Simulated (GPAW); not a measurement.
## AlN (honeycomb monolayer): G0W0 on several meshes in GPAW

Aim: the GW shift of AlN (honeycomb monolayer) against the k mesh.

Calculated with GPAW 26.7.0; LDA and many-body steps on it, plane waves.

### Step 1. Starting point

The cell holds 2 atoms: 1 Al and 1 N. Its edges and angles: a = 3.092 Å, b = 3.092 Å, c = 11.400 Å, α = 90.0°, β = 90.0°, γ = 120.0°. Vacuum lies along c.

Structure file:

```xyz
2
Lattice="3.0918 0.0000 0.0000 -1.5459 2.6776 0.0000 0.0000 0.0000 11.4000" Properties=species:S:1:pos:R:3
Al    0.0000    1.7851    5.7000
N     1.5459    0.8925    5.7000
```

The structure was relaxed with LDA. The runs that relaxed it are not among those shown.

### Step 2. Empty states on the mesh, 12×12×1 mesh, 224 bands

This step: GPAW 26.7.0; DFT, LDA, plane waves, PAW.

The sums over transitions need many empty states on a uniform mesh; this step solves for them.

Input file run.py:

```python
import json
import numpy as np
from gpaw.mpi import world
from gpaw import GPAW

calc = GPAW('gs.gpw').fixed_density(kpts={'size': (12, 12, 1), 'gamma': True},
    nbands=261,
    convergence={'bands': 224},
    txt='nscf.txt')
calc.write('full.gpw', mode='all')
res = {}
kpts = calc.get_ibz_k_points()
res['kpts'] = kpts
res['eigenvalues'] = [calc.get_eigenvalues(kpt=k) for k in range(len(kpts))]
res['n_electrons'] = calc.get_number_of_electrons()

if world.rank == 0:
    with open('result.json', 'w') as f:
        json.dump(res, f, default=lambda x: x.tolist())
```

Launch:

```bash
> mpirun -n 16 gpaw python run.py
```

Numbers of over 12 decimals in the logs are rounded to 6 here.

Output:

```text
Diagonalizing LCAO Hamiltonian
Converting LCAO to pw mode
convergence criteria:
- Maximum integral of absolute [eigenst]ate change: 4e-08 eV^2 / valence electron
maximum number of iterations: 100

SCF iterations
|iter     |     time |      energy | eigst |  dens |
|iter:   1|  |             | +5.11 |       |
|iter:   2|  |             | +3.93 |       |
|iter:   3|  |             | +2.80 |       |
[...]
|iter:  16|  |             | -6.91 |       |
|iter:  17|  |             | -7.14 |       |
|iter:  18|  |             | -7.43c|       |
SCF steps: 18
  __  _  _
 | _ |_)|_||  |
 |__||  | ||/\| - 26.7.0

Input parameters:
  mode=PW(ecut=600.0),
  convergence={'bands': 224},
  gpts=array([18, 18, 70]),
  kpts=MonkhorstPack(size=(12, 12, 1), gamma=True),
  maxiter=100,
  nbands=261,
  occupations=Occupations(name='fermi-dirac', width=0.001, fixmagmom=False),
  parallel={},
  xc=XC(name='LDA')
# Writing to full.gpw (mode='all')
  [... matrices ...]

timing:  # [seconds]
  Total: 0.181  # ━━━━━━━━━━━━━━━━━━━━━━━━━━━━━━━━━━━━━━━━━━━━━━━━━━━━━━━━━━━
```

Run time: 55 s. Hardware: 16 MPI ranks of Arm Neoverse V2, shared host; peak memory 2.7 GiB.

Numbers from this step:

```
gap                                                           : 3.003 eV
k of the valence top                                          : 0.3333, 0.3333, 0
k of the conduction bottom                                    : 0, 0, 0
least direct gap                                              : 3.697 eV
k points computed                                             : 19
lowest point of the top converged band, above the valence top : 96.0812 eV
```

On this mesh the gap is 3.003 eV.

### Step 3. 12×12×1

G0W0 replaces the xc potential by the self-energy, built once from these orbitals. Only a window of levels is corrected, while the sums run over the empty bands that the input names.

This step: G0W0 on LDA, plane waves, PAW.

Input file run.py:

```python
import json
import numpy as np
from gpaw.mpi import world
from gpaw.response.g0w0 import G0W0

gw = G0W0('full.gpw',
    filename='gw',
    kpts=[0, 9],
    bands=(2, 6),
    ecut=60,
    nbands=99,
    truncation='2D',
    integrate_gamma='sphere',
    q0_correction=True,
    frequencies={'type': 'nonlinear', 'domega0': 0.15, 'omega2': 15.0},
    eta=0.1,
    nblocksmax=True)
gw.calculate()
res = {mode: {k: v for k, v in r.items() if k != 'sigma_eskwn'}
       for mode, r in gw.all_results.items()}

if world.rank == 0:
    with open('result.json', 'w') as f:
        json.dump(res, f, default=lambda x: x.tolist())
```

Launch:

```bash
> mpirun -n 16 gpaw python run.py
```

Output:

```text
Using integrator: PointIntegrator
NonLinearFrequencyDescriptor(from 0.000 to 78.187 eV, 166 points)
Nonperiodic BCs:  [False False  True]
Using integrator: PointIntegrator
NonLinearFrequencyDescriptor(from 0.000 to 78.187 eV, 166 points)
Nonperiodic BCs:  [False False  True]
Applying analytical 2D correction to W:
    Evaluating Gamma point contribution to W on a 13x13x1 grid
  ___  _ _ _
 |   || | | |
 | | || | | |
 |__ ||_____|
 |___|

BZ k-points: Symmetries present (total): 12

  [... matrices ...]
144 k-points: 12 x 12 x 1 Monkhorst-Pack grid + [1/24,1/24,0.000000]
19 k-points in the irreducible part of the Brillouin zone
       k-points in crystal coordinates                weights
   0:    -0.00000000   -0.00000000    0.00000000          1/144
   1:     0.08333333   -0.00000000    0.00000000          6/144
   2:     0.16666667   -0.08333333    0.00000000          6/144
   3:     0.16666667   -0.00000000    0.00000000          6/144
   4:     0.25000000   -0.08333333    0.00000000         12/144
   5:     0.25000000   -0.00000000    0.00000000          6/144
   6:     0.33333333   -0.16666667    0.00000000          6/144
   7:     0.33333333   -0.08333333    0.00000000         12/144
   8:     0.33333333   -0.00000000    0.00000000          6/144
   9:     0.33333333    0.33333333    0.00000000          2/144
          ...
  18:     0.50000000    0.50000000    0.00000000          3/144

Distributing spins, k-points and bands (1 x 2 x 4) over 2 processes
Number of blocks: 8

Quasi particle states:
k-points (IBZ indices): [0, 9]
Band range: (2, 6)
  [... matrices ...]
Computational parameters:
Plane wave cut-off: 60 eV
Number of bands: 99
Coulomb cutoff: 2D
Broadening: 0.1 eV

fxc modes: GW
Kernel: RPA
Using full-frequency real axis integration
Summing all q:

Calculating screened Coulomb potential
2D Coulomb truncation
NonLinearFrequencyDescriptor(from 0.000 to 78.187 eV, 166 points)
Removing empty qpoint cache files...

Calculating chi0 body with:
    Ground state adapter containing:
    Number of spins: 1
    Number of kpoints: 144
    Number of irreducible kpoints: 19
    Number of completely occupied states: 4
    Number of partially occupied states: 4
    Occupied states memory: 1.38427734375 M / cpu

    Linear response parametrization:
    q_c: [-2.0816681711721685e-17, -2.0816681711721685e-17, 0.0]
    Number of frequency points: 166
    Planewave cutoff: 60.0
    Number of bands: 99
    Number of planewaves: 81
    Broadening (eta): 0.1
    comm.size: 16
    kncomm.size: 2
    blockcomm.size: 8

    Memory estimate of potentially large arrays:
        chi0_wGG: 2.077343 M / cpu
Integrating chi0 body.

Symmetries of q_c:
    Direct symmetries (Uq -> q): 12
    Indirect symmetries (TUq -> q): 12
In total 24 allowed symmetries.

  [... matrices ...]
19 groups of equivalent kpoints. 86.805556% reduction.

Integral kind: spectral function
Integrating chi0 head and wings.

Symmetries of q_c:
    Direct symmetries (Uq -> q): 12
    Indirect symmetries (TUq -> q): 12
In total 24 allowed symmetries.

  [... matrices ...]
19 groups of equivalent kpoints. 86.805556% reduction.

Integral kind: spectral function wings

Calculating chi0 body with:
    Ground state adapter containing:
    Number of spins: 1
    Number of kpoints: 144
    Number of irreducible kpoints: 19
    Number of completely occupied states: 4
    Number of partially occupied states: 4
[... the further q-points ...]

Results:
f:      Occupation numbers
eps:     KS-eigenvalues [eV]
vxc:     KS vxc [eV]
exx:     Exact exchange [eV]
sigma:   Self-energies [eV]
dsigma:  Self-energy derivatives
Z:       Renormalization factors
qp:      QP-energies [eV]

k-point 0 (0): (-0.000, -0.000, 0.000)                GW
band       f     eps     vxc     exx   sigma  dsigma       Z      qp
                                                                   GW
   2   1.000  -3.803 -18.117 -22.237   2.912  -0.282   0.780  -4.745
   3   1.000  -3.803 -18.117 -22.237   2.912  -0.282   0.780  -4.745
   4   0.000  -0.107  -7.770  -4.256  -2.047  -0.167   0.857   1.151
   5   0.000   2.251  -5.544  -2.887  -1.419  -0.146   0.872   3.330

k-point 1 (9): (0.333, 0.333, 0.000)                GW
band       f     eps     vxc     exx   sigma  dsigma       Z      qp
                                                                   GW
   2   1.000  -6.821 -15.399 -20.466   3.200  -0.353   0.739  -8.201
   3   1.000  -3.110 -15.827 -19.540   2.286  -0.284   0.779  -4.222
   4   0.000   2.942  -8.937  -4.078  -2.904  -0.223   0.818   4.541
   5   0.000   5.105 -10.606  -5.198  -3.119  -0.302   0.768   6.864
```

Wall time 61 s (16 MPI ranks); peak memory 5.2 GiB.

This step gave:

- G0W0 gap on the points computed: 5.374 eV
- least direct G0W0 gap on the computed points: 5.896 eV
- Z at the valence top: 0.7789
- Z at the conduction bottom: 0.8572
- starting gap on the mesh: 3.003 eV
- k of the valence top: 0.3333, 0.3333, 0
- k of the conduction bottom: 0, 0, 0

The gap on the mesh goes from 3.00 eV to 5.37 eV, a correction of +2.37 eV.

### Step 4. Empty states on the mesh, 9×9×1 mesh, 109 bands

This step: DFT, LDA, plane waves, PAW.

Input file run.py:

```python
import json
import numpy as np
from gpaw.mpi import world
from gpaw import GPAW

calc = GPAW('gs.gpw').fixed_density(kpts={'size': (9, 9, 1), 'gamma': True},
    nbands=127,
    convergence={'bands': 109},
    txt='nscf.txt')
calc.write('full.gpw', mode='all')
res = {}
kpts = calc.get_ibz_k_points()
res['kpts'] = kpts
res['eigenvalues'] = [calc.get_eigenvalues(kpt=k) for k in range(len(kpts))]
res['n_electrons'] = calc.get_number_of_electrons()

if world.rank == 0:
    with open('result.json', 'w') as f:
        json.dump(res, f, default=lambda x: x.tolist())
```

Launch:

```bash
> mpirun -n 16 gpaw python run.py
```

Output:

```text
Diagonalizing LCAO Hamiltonian
Converting LCAO to pw mode
convergence criteria:
- Maximum integral of absolute [eigenst]ate change: 4e-08 eV^2 / valence electron
maximum number of iterations: 100

SCF iterations
|iter     |     time |      energy | eigst |  dens |
|iter:   1|  |             | +4.72 |       |
|iter:   2|  |             | +3.50 |       |
|iter:   3|  |             | +2.38 |       |
[...]
|iter:  13|  |             | -7.01 |       |
|iter:  14|  |             | -7.36 |       |
|iter:  15|  |             | -7.75c|       |
SCF steps: 15
  __  _  _
 | _ |_)|_||  |
 |__||  | ||/\| - 26.7.0

Input parameters:
  mode=PW(ecut=600.0),
  convergence={'bands': 109},
  gpts=array([18, 18, 70]),
  kpts=MonkhorstPack(size=(9, 9, 1), gamma=True),
  maxiter=100,
  nbands=127,
  occupations=Occupations(name='fermi-dirac', width=0.001, fixmagmom=False),
  parallel={},
  xc=XC(name='LDA')
# Writing to full.gpw (mode='all')
  [... matrices ...]

timing:  # [seconds]
  Total: 0.118  # ━━━━━━━━━━━━━━━━━━━━━━━━━━━━━━━━━━━━━━━━━━━━━━━━━━━━━━━━━━━
```

The job ended after 16 s (16 MPI ranks; peak memory 2.4 GiB; 3.4 min of CPU time).

Numbers from this step:

```yaml
gap: 3.003 eV
k_of_the_valence_top: 0.3333, 0.3333, 0
k_of_the_conduction_bottom: 0, 0, 0
least_direct_gap: 3.697 eV
k_points_computed: 12
lowest_point_of_the_top_converged_band_above_the_valence_top: 60.4331 eV
```

On this mesh the gap is 3.003 eV.

### Step 5. 9×9×1

This step: G0W0 on LDA, plane waves, PAW.

Input file run.py:

```python
import json
import numpy as np
from gpaw.mpi import world
from gpaw.response.g0w0 import G0W0

gw = G0W0('full.gpw',
    filename='gw',
    kpts=[0, 6],
    bands=(2, 6),
    ecut=60,
    nbands=99,
    truncation='2D',
    integrate_gamma='sphere',
    q0_correction=True,
    frequencies={'type': 'nonlinear', 'domega0': 0.15, 'omega2': 15.0},
    eta=0.1,
    nblocksmax=True)
gw.calculate()
res = {mode: {k: v for k, v in r.items() if k != 'sigma_eskwn'}
       for mode, r in gw.all_results.items()}

if world.rank == 0:
    with open('result.json', 'w') as f:
        json.dump(res, f, default=lambda x: x.tolist())
```

Launch:

```bash
> mpirun -n 16 gpaw python run.py
```

Output:

```text
Using integrator: PointIntegrator
NonLinearFrequencyDescriptor(from 0.000 to 78.187 eV, 166 points)
Nonperiodic BCs:  [False False  True]
Using integrator: PointIntegrator
NonLinearFrequencyDescriptor(from 0.000 to 78.187 eV, 166 points)
Nonperiodic BCs:  [False False  True]
Applying analytical 2D correction to W:
    Evaluating Gamma point contribution to W on a 15x15x1 grid
  ___  _ _ _
 |   || | | |
 | | || | | |
 |__ ||_____|
 |___|

BZ k-points: Symmetries present (total): 12

  [... matrices ...]
81 k-points: 9 x 9 x 1 Monkhorst-Pack grid
12 k-points in the irreducible part of the Brillouin zone
       k-points in crystal coordinates                weights
   0:     0.00000000    0.00000000    0.00000000          1/81
   1:     0.11111111    0.00000000    0.00000000          6/81
   2:     0.22222222   -0.11111111    0.00000000          6/81
[...]
9:     0.44444444    0.00000000    0.00000000          6/81
          ...
  11:     0.44444444    0.44444444    0.00000000          6/81

Distributing spins, k-points and bands (1 x 2 x 4) over 2 processes
Number of blocks: 8

Quasi particle states:
k-points (IBZ indices): [0, 6]
Band range: (2, 6)
  [... matrices ...]
Computational parameters:
Plane wave cut-off: 60 eV
Number of bands: 99
Coulomb cutoff: 2D
Broadening: 0.1 eV

fxc modes: GW
Kernel: RPA
Using full-frequency real axis integration
Summing all q:

Calculating screened Coulomb potential
2D Coulomb truncation
NonLinearFrequencyDescriptor(from 0.000 to 78.187 eV, 166 points)
Removing empty qpoint cache files...

Calculating chi0 body with:
    Ground state adapter containing:
    Number of spins: 1
    Number of kpoints: 81
    Number of irreducible kpoints: 12
    Number of completely occupied states: 4
[...]
q_c: [0.0, 0.0, 0.0]
    Number of frequency points: 166
    Planewave cutoff: 60.0
    Number of bands: 99
    Number of planewaves: 81
    Broadening (eta): 0.1
    comm.size: 16
    kncomm.size: 2
    blockcomm.size: 8

    Memory estimate of potentially large arrays:
        chi0_wGG: 2.077343 M / cpu
Integrating chi0 body.

Symmetries of q_c:
    Direct symmetries (Uq -> q): 12
    Indirect symmetries (TUq -> q): 12
In total 24 allowed symmetries.

  [... matrices ...]
12 groups of equivalent kpoints. 85.185185% reduction.

Integral kind: spectral function
Integrating chi0 head and wings.

Symmetries of q_c:
    Direct symmetries (Uq -> q): 12
    Indirect symmetries (TUq -> q): 12
In total 24 allowed symmetries.

  [... matrices ...]
12 groups of equivalent kpoints. 85.185185% reduction.

Integral kind: spectral function wings

Calculating chi0 body with:
    Ground state adapter containing:
    Number of spins: 1
    Number of kpoints: 81
    Number of irreducible kpoints: 12
    Number of completely occupied states: 4
    Number of partially occupied states: 4
    Occupied states memory: 1.38427734375 M / cpu

[... the further q-points ...]

Results:
f:      Occupation numbers
eps:     KS-eigenvalues [eV]
vxc:     KS vxc [eV]
exx:     Exact exchange [eV]
sigma:   Self-energies [eV]
dsigma:  Self-energy derivatives
Z:       Renormalization factors
qp:      QP-energies [eV]

k-point 0 (0): (0.000, 0.000, 0.000)                GW
band       f     eps     vxc     exx   sigma  dsigma       Z      qp
                                                                   GW
   2   1.000  -3.803 -18.117 -22.237   2.892  -0.269   0.788  -4.771
   3   1.000  -3.803 -18.117 -22.237   2.892  -0.269   0.788  -4.771
   4   0.000  -0.107  -7.770  -4.254  -2.037  -0.163   0.860   1.164
[...]
k-point 1 (6): (0.333, 0.333, 0.000)                GW
band       f     eps     vxc     exx   sigma  dsigma       Z      qp
                                                                   GW
[...]
4   0.000   2.942  -8.937  -4.078  -2.886  -0.220   0.819   4.559
   5   0.000   5.105 -10.606  -5.198  -3.102  -0.302   0.768   6.877
```

Wall time 30 s (16 MPI ranks); peak memory 4 GiB.

This step gave:

```yaml
g0w0_gap_on_the_points_computed: 5.411 eV
least_direct_g0w0_gap_on_the_computed_points: 5.935 eV
z_at_the_valence_top: 0.7845
z_at_the_conduction_bottom: 0.8596
starting_gap_on_the_mesh: 3.003 eV
k_of_the_valence_top: 0.3333, 0.3333, 0
k_of_the_conduction_bottom: 0, 0, 0
```

Against G0W0 in GPAW (12×12×1 mesh, 99 bands, screening to 60 eV, full frequency, Hilbert transform), the gap moves by +0.038 eV.

### Step 6. Side by side

Times are wall times on 16 MPI ranks of Arm Neoverse V2, shared host, good to a factor of about two.

```csv
run,mesh,bands,screening cutoff (eV),DFT gap (eV),gap on the mesh (eV),direct (eV),time
12×12×1,12×12×1,99,60,3.003,5.374,5.896,61 s
9×9×1,9×9×1,99,60,3.003,5.411,5.935,30 s
```

### Step 7. What came out

```
12×12×1      : 5.374 eV
9×9×1        : 5.411 eV
known limits : not at the basis limit
```

What this shows: 9×9×1: +0.038 eV against 12×12×1. Bands and cutoff are finite, so the gap is not at the basis limit. The miss can reach some tenths of an eV and take either sign; the mesh is an error of its own. These stock PAW sets were not made for GW. In the G0W0 runs levels were corrected at 2 k points alone, so a gap called «on the mesh» is the least over those, and an edge elsewhere would be missed.

[Paths, hosts, dates, memory and timing lines, banners, echoed tables and standing remarks are left out of the program output.]

[Logs are printed without paths, hosts, clocks, repeated set-up lines and the standing remarks that a program may print on its own settings, such as how far it seeks lower states.]

[Runs of the session that timed out or met a known fault of the program may be left out.]

[Hosts, paths, dates, database ids (printed as entryN), source tags and the programs' standing remarks are cut or masked in the printed files.]
